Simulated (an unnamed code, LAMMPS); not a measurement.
# Liquid mixture of sulfolane and cyclohexane at 300 K (111 atoms): a short ab initio trajectory, part 2 of 2

Wanted: a short trajectory of liquid mixture of sulfolane and cyclohexane at 300 K (111 atoms) with its pair distributions.

unnamed code; Kohn-Sham DFT, PBE+D3(BJ), PAW (set soft_2), plane waves.

The cell: 32 C, 64 H, 10 O and 5 S. The network of contacts between molecules at the start is that of the classical potential that made the cell. The density was typed from a rule of thumb and may lie off the real one at this temperature. The Brillouin zone is sampled at Γ only, in a cell whose shortest periodic width is 10 Å.

So far, density (g/cm³): step 5 (structure statistics late in the run) 1.11.

## 6. Single point at the last frame

The last frame is solved once more, with the analyses that the dynamics left out.

input.yaml reads:

```yaml
crystal:
  lattice:
    - [10.47884, 0.0, 0.0]
    - [0.0, 10.47884, 0.0]
    - [0.0, 0.0, 10.47884]
  atoms:
    - { symbol: C, position: [0.13018, 0.66174, 0.64107] }
    - { symbol: C, position: [0.02631, 0.75607, 0.69252] }
    - { symbol: C, position: [0.00052, 0.85913, 0.59487] }
    - { symbol: C, position: [0.95815, 0.81535, 0.46582] }
    - { symbol: C, position: [0.04813, 0.72412, 0.40858] }
    - { symbol: C, position: [0.0862, 0.61655, 0.5075] }
    - { symbol: H, position: [0.22553, 0.70844, 0.63205] }
    - { symbol: H, position: [0.136, 0.58193, 0.70788] }
    - { symbol: H, position: [0.93907, 0.70676, 0.71726] }
    - { symbol: H, position: [0.06032, 0.80288, 0.77571] }
    - { symbol: H, position: [0.09742, 0.90323, 0.58868] }
    - { symbol: H, position: [0.94186, 0.94044, 0.63404] }
    - { symbol: H, position: [0.86878, 0.76478, 0.4895] }
    - { symbol: H, position: [0.94547, 0.89134, 0.3914] }
    - { symbol: H, position: [0.0098, 0.67714, 0.32513] }
    - { symbol: H, position: [0.13782, 0.77825, 0.37887] }
    - { symbol: H, position: [0.15179, 0.54812, 0.46568] }
    - { symbol: H, position: [0.99446, 0.56243, 0.51327] }
    - { symbol: C, position: [0.51115, 0.99437, 0.4188] }
    - { symbol: C, position: [0.39178, 0.99746, 0.50265] }
    - { symbol: C, position: [0.40982, 0.93395, 0.63585] }
    - { symbol: C, position: [0.52506, 0.98573, 0.70701] }
    - { symbol: C, position: [0.64468, 0.98916, 0.6221] }
    - { symbol: C, position: [0.62898, 0.04509, 0.48975] }
    - { symbol: H, position: [0.52937, 0.89311, 0.38311] }
    - { symbol: H, position: [0.49295, 0.04924, 0.32938] }
    - { symbol: H, position: [0.35265, 0.0905, 0.52579] }
    - { symbol: H, position: [0.31694, 0.94568, 0.44608] }
    - { symbol: H, position: [0.42021, 0.8343, 0.62225] }
    - { symbol: H, position: [0.32537, 0.93662, 0.69426] }
    - { symbol: H, position: [0.50369, 0.07701, 0.74216] }
    - { symbol: H, position: [0.55046, 0.92071, 0.7849] }
    - { symbol: H, position: [0.72849, 0.03499, 0.65991] }
    - { symbol: H, position: [0.67382, 0.88551, 0.61345] }
    - { symbol: H, position: [0.71555, 0.01299, 0.43604] }
    - { symbol: H, position: [0.62565, 0.14762, 0.49567] }
    - { symbol: O, position: [0.47113, 0.52431, 0.59861] }
    - { symbol: S, position: [0.49168, 0.54993, 0.46052] }
    - { symbol: O, position: [0.39734, 0.62898, 0.39514] }
    - { symbol: C, position: [0.51405, 0.39567, 0.3892] }
    - { symbol: C, position: [0.60924, 0.4135, 0.28391] }
    - { symbol: C, position: [0.71902, 0.49479, 0.34646] }
    - { symbol: C, position: [0.65461, 0.60575, 0.41283] }
    - { symbol: H, position: [0.55446, 0.33931, 0.46807] }
    - { symbol: H, position: [0.42187, 0.35009, 0.37023] }
    - { symbol: H, position: [0.65389, 0.329, 0.24793] }
    - { symbol: H, position: [0.57398, 0.46544, 0.20258] }
    - { symbol: H, position: [0.77357, 0.42775, 0.41021] }
    - { symbol: H, position: [0.784, 0.54603, 0.27065] }
    - { symbol: H, position: [0.70991, 0.65218, 0.48659] }
    - { symbol: H, position: [0.6175, 0.67597, 0.3439] }
    - { symbol: O, position: [0.8326, 0.73957, 0.22379] }
    - { symbol: S, position: [0.75307, 0.7979, 0.11538] }
    - { symbol: O, position: [0.64981, 0.71549, 0.07171] }
    - { symbol: C, position: [0.84999, 0.84641, 0.98464] }
    - { symbol: C, position: [0.8707, 0.99149, 0.00416] }
    - { symbol: C, position: [0.74016, 0.03808, 0.04719] }
    - { symbol: C, position: [0.69468, 0.94909, 0.155] }
    - { symbol: H, position: [0.93386, 0.78419, 0.98778] }
    - { symbol: H, position: [0.79607, 0.83116, 0.89149] }
    - { symbol: H, position: [0.93995, 0.01444, 0.07807] }
    - { symbol: H, position: [0.90492, 0.03735, 0.91562] }
    - { symbol: H, position: [0.73827, 0.13773, 0.08703] }
    - { symbol: H, position: [0.66184, 0.02749, 0.97467] }
    - { symbol: H, position: [0.73257, 0.97429, 0.252] }
    - { symbol: H, position: [0.59118, 0.94244, 0.15506] }
    - { symbol: O, position: [0.39198, 0.97042, 0.0249] }
    - { symbol: S, position: [0.28454, 0.88597, 0.99847] }
    - { symbol: O, position: [0.16449, 0.92786, 0.93868] }
    - { symbol: C, position: [0.25175, 0.80389, 0.14822] }
    - { symbol: C, position: [0.28046, 0.65668, 0.11225] }
    - { symbol: C, position: [0.25113, 0.6334, 0.97039] }
    - { symbol: C, position: [0.3264, 0.74834, 0.90883] }
    - { symbol: H, position: [0.31689, 0.8483, 0.21636] }
    - { symbol: H, position: [0.15102, 0.82372, 0.18275] }
    - { symbol: H, position: [0.38304, 0.62158, 0.12243] }
    - { symbol: H, position: [0.22003, 0.59394, 0.17186] }
    - { symbol: H, position: [0.30331, 0.55038, 0.94371] }
    [... 27 atom lines left out ...]
    - { symbol: H, position: [0.14291, 0.34172, 0.16035] }
    - { symbol: H, position: [0.21719, 0.37375, 0.29945] }
    - { symbol: H, position: [0.17723, 0.11137, 0.1812] }
    - { symbol: H, position: [0.26948, 0.15688, 0.30241] }
    - { symbol: H, position: [0.99714, 0.05893, 0.3061] }
    - { symbol: H, position: [0.12526, 0.01965, 0.41443] }
kpoints:
  mp_grid: { grid: [1, 1, 1] }
hamiltonian:
  xc: pbe
  dispersion: d3bj
scf:
  occupations: { method: fermi_dirac, width: 0.025 }
output:
  forces: true
  stress: true
  populations: true
  dos:
    method: { smearing: { sigma: 0.1 } }
    de: 0.1
    projected: { site_lists: { C: [C], H: [H], O: [O], S: [S] } }
  eigenvalues: true
  write_density: true
  write_potential: true
  volumetric_format: npy
  elf: true
```

Run with:

```bash
dft run input.yaml --threads 4 --pin off --max-ram 8192MiB --backend cpu --events-out ev --progress --plain --runs-dir out
```

Run time: 5.5 s. Hardware: 4 threads of Intel Xeon 6975P-C (Granite Rapids), shared host; peak memory 1.3 GiB.

The program notes that the exchange-correlation potential is rough where the density is thin.

The run gave:

* free energy: -19239.0590 eV
* free energy per atom: -173.3249 eV/atom
* SCF cycles: 11
* pressure: -0.06857 GPa
* r.m.s. force component: 0.7888 eV/Å
* longest force: 3.823 eV/Å
* Fermi energy: 1.512 eV
* gap (highest filled to lowest empty level): 5.401 eV
* spilling of the projection: 0.01617

Length of the force by element:

```tsv
element	coordination	atoms	mean length of the force (eV/Å)	spread	least	most
C	all	32	1.61	0.623	0.361	3.17
H	all	64	0.855	0.485	0.192	2.78
O	all	10	1.06	0.909	0.197	3.52
S	all	5	2.28	0.912	1.05	3.82
```

Löwdin charges by element (they lack the spilled electrons, 0.041 e an atom on average):

```tsv
element	coordination	atoms	mean charge (e)	spread	least	most
C	all	32	-0.324	0.0858	-0.482	-0.239
H	all	64	0.191	0.0256	0.130	0.238
O	all	10	-0.749	0.0072	-0.762	-0.737
S	all	5	2.05	0.0191	2.02	2.07
```

States in the cell by windows of 1 eV, zero at the Fermi level; the larger projections on atomic orbitals stand beside the total:

```tsv
from (eV)	to (eV)	total	C p	H s	O p	S p	C s
-14	-13	8.4	1.5	1.4	0.1	0.6	3.2
-13	-12	0.0	0.0	0.0	0.0	0.0	0.0
-12	-11	9.2	2.9	2.4	0.1	0.5	3.0
-11	-10	18.8	5.6	4.4	1.1	0.6	4.7
-10	-9	6.1	3.0	1.7	0.2	0.2	0.8
-9	-8	18.2	8.8	2.9	2.8	1.7	0.2
-8	-7	29.6	13.0	5.5	5.8	3.0	0.6
-7	-6	26.9	13.6	5.5	4.4	1.8	0.5
-6	-5	33.2	22.4	7.1	2.5	0.2	0.4
-5	-4	30.3	15.1	7.4	6.9	0.1	0.2
-4	-3	36.0	10.1	5.5	19.2	0.2	0.2
-3	-2	11.7	5.1	1.4	4.7	0.1	0.1
-2	2	0.0	0.0	0.0	0.0	0.0	0.0
2	3	3.4	0.4	1.3	0.1	0.2	0.5
3	4	18.2	2.6	4.6	1.4	2.2	1.7
4	5	34.0	6.5	7.3	2.6	4.7	2.5
```

Between -24 and -14 eV lie 54 more states.

The levels nearest the highest filled one (over half full), pooled over k-points and spins:

```tsv
level less the highest filled one (eV)	occupation
-0.292	2
-0.223	2
-0.142	2
-0.123	2
-0.0309	2
0	2
5.40	0
5.66	0
5.76	0
5.97	0
6.10	0
6.17	0
```

Electrostatic potential energy in the bc plane at fractional x = 0.146, with atoms of C and H and O within 0.2 Å of it. With pseudopotentials it is smooth inside the atoms' cores, unlike the true potential.

Ten even steps from '0' (-36 eV) to '9' (7 eV), each cell a mean:
```
99999999999999999527999996104
99999999999999999516999995002
99999999999999999889999998547
99999999999999999999999999999
99999999999999999999999999999
99999999999999998899999999999
99999999999999983277899999999
99999999999999996321379999999
99999999999999999600069999999
99999975699999999742489998889
99999930289999998777899999899
99999963599999976557999999999
88999998999999830568999999998
34888899999999976899987899998
55667889999999999999971389998
87556788888999999999985689999
98751156314899999999999999999
99850033000799999999999999999
99864466102799999999998658999
99747888721799999999998217999
99888999843799999999998778999
99999999988999999999999999999
99999999999999999999999999999
99999999999999999989999999879
```
Columns run along b (10.5 Å; values clipped at the 3rd and 97th percentile), rows up along c (10.5 Å). Atoms in or near the plane, at fractional coordinates: C at (0.66, 0.64), H at (0.58, 0.71), H at (0.78, 0.38), H at (0.55, 0.47), O at (0.93, 0.94), H at (0.82, 0.18), H at (0.62, 0.95), C at (0.31, 0.26), H at (0.34, 0.16).

ELF in the bc plane at fractional x = 0.146, with atoms of C and H and O within 0.2 Å of it. It is the smooth field of the valence electrons, not physical close to the nuclei.

Ten even steps from '_' (0.00 × 1e-1) to '@' (9.98 × 1e-1), each cell a mean:
```
##++::________________________--%%@@@@@@##..__..++######%%
##++::________________________--%%@@@@@@##..__..**%%##**%%
##==..________________________..++%%%%##--______==##%%%%%%
==::______________________________......__________--++****
..____________________________..::..________....______....
__________________________..**@@@@@@##::....::--::________
__________________________--%%@@@@@@@@++--::......________
________..::----::..______..**@@@@@@%%==++++::______..::..
..______--++******==::______..--**##==::++**--__..++%%%%++
..____..==##%%%%%%##++..________::++******==..__--%%@@@@##
________==##%%%%%%%%**..____::--==**####==..____--%%@@%%--
....____..++##%%%%##==____::##@@@@%%**++--..______::--::__
##%%==..__::==**++==..____--@@@@@@@@**==--::----..______--
@@@@%%==..........________..##@@@@%%==--==**@@@@**..__::%%
@@@@##++==::________________..++**--....++@@@@@@@@--__::@@
##****##%%++--::--====--..____________..==%%@@@@%%::__..++
::--**%%##++**##++++****--______________..--==--..______..
__..==**++==%%%%--..==++--__________________..::--::______
__--##%%%%**####++**##**::____..++**--____..**@@@@@@++____
..##@@@@@@**--==%%@@@@@@++____--%%@@**..__--%%@@@@@@**..__
__==@@@@@@==__::%%@@@@@@**____::**##==..__::##@@@@##--____
____--++++..__..**@@@@@@==______......______::====..______
..______________--####==__________......____________..::--
++::______________....________..==####**--______::==**####
```
Columns run along b (10.5 Å), rows up along c (10.5 Å). Atoms in or near the plane, at fractional coordinates: C at (0.66, 0.64), H at (0.58, 0.71), H at (0.78, 0.38), H at (0.55, 0.47), O at (0.93, 0.94), H at (0.82, 0.18), H at (0.62, 0.95), C at (0.31, 0.26), H at (0.34, 0.16).

Mean Löwdin charges: C -0.32, H +0.19, O -0.75, S +2.05 e (they miss 1.6 % of the electrons, so they add up to more than the cell's charge). The largest share in the top eV of filled states is O p (48 % of the projected weight), and in the lowest eV of empty states H s (38 % of the projected weight).

A closer look about C24, picked at random: 11 atoms, nearest first, numbered in the order of the input, with positions taken from that point.

```tsv
atom	x	y	z	distance (Å)	bonds	Löwdin charge (e)	Fx	Fy	Fz (eV/Å)
C24	0.00	0.00	0.00	0.00	4	-0.25	0.09	-1.46	-0.88
H36	-0.03	1.07	0.06	1.08	1	0.17	0.12	0.73	-0.11
H35	0.91	-0.34	-0.56	1.12	1	0.16	-0.35	0.73	0.22
C23	0.16	-0.59	1.39	1.51	4	-0.27	-0.25	-1.69	-0.42
C19	-1.23	-0.53	-0.74	1.54	4	-0.26	0.08	-0.26	-0.24
H33	1.04	-0.11	1.78	2.07	1	0.18	0.37	0.36	0.87
H34	0.47	-1.67	1.30	2.17	1	0.15	-0.11	0.68	-0.20
H26	-1.43	0.04	-1.68	2.20	1	0.16	0.12	-0.09	0.39
H25	-1.04	-1.59	-1.12	2.21	1	0.15	-0.25	0.88	0.63
C20	-2.49	-0.50	0.14	2.54	4	-0.27	-0.74	-1.23	0.26
C22	-1.09	-0.62	2.28	2.60	4	-0.29	0.94	-1.13	-0.81
```

The column of bonds counts only the pairs H-C within 1.34 Å, C-C within 1.85 Å, C-S within 2.21 Å, O-S within 1.93 Å; other neighbours, such as metal atoms beside each other in a compound, aren't counted, and periodic images can show an atom twice.

## 7. Outcome

| Quantity | Value |
| --- | --- |
| mean temperature, second half | 279.7 K |
| temperature swing, second half | 19.4 K |
| mean pressure, second half | 0.1905 GPa |
| free energy per atom | -173.3249 eV/atom |
| pressure | -0.06857 GPa |
| r.m.s. force component | 0.7888 eV/Å |
| gap (highest filled to lowest empty level) | 5.401 eV |
| wall time of the 3 DFT runs | 22 min |

Over the second half of 343 fs the temperature averages 280 K with swings of 19 K r.m.s. The run spans 0.34 ps, too short for its means to be equilibrium values. Counting bonds as in the table, all C atoms have 4, all H atoms have 1, all O atoms have 1 and all S atoms have 4 bonded neighbours. Between filled and empty levels lie 5.40 eV (at Γ alone); a semilocal functional tends to put such gaps too low. In a disordered cell it changes from sample to sample and from frame to frame.

**Limits.** The network of contacts between molecules at the start is that of the classical potential that made the cell; DFT moved the atoms only locally, and no bond changed. The pressure of a single frame lacks the kinetic term, about 0.37 GPa here.

[Logs are printed without paths, hosts, clocks, repeated set-up lines and the standing remarks that a program may print on its own settings, such as how far it seeks lower states.]

[Hosts, paths, dates, database ids (printed as entryN), source tags and the programs' standing remarks are cut or masked in the printed files.]
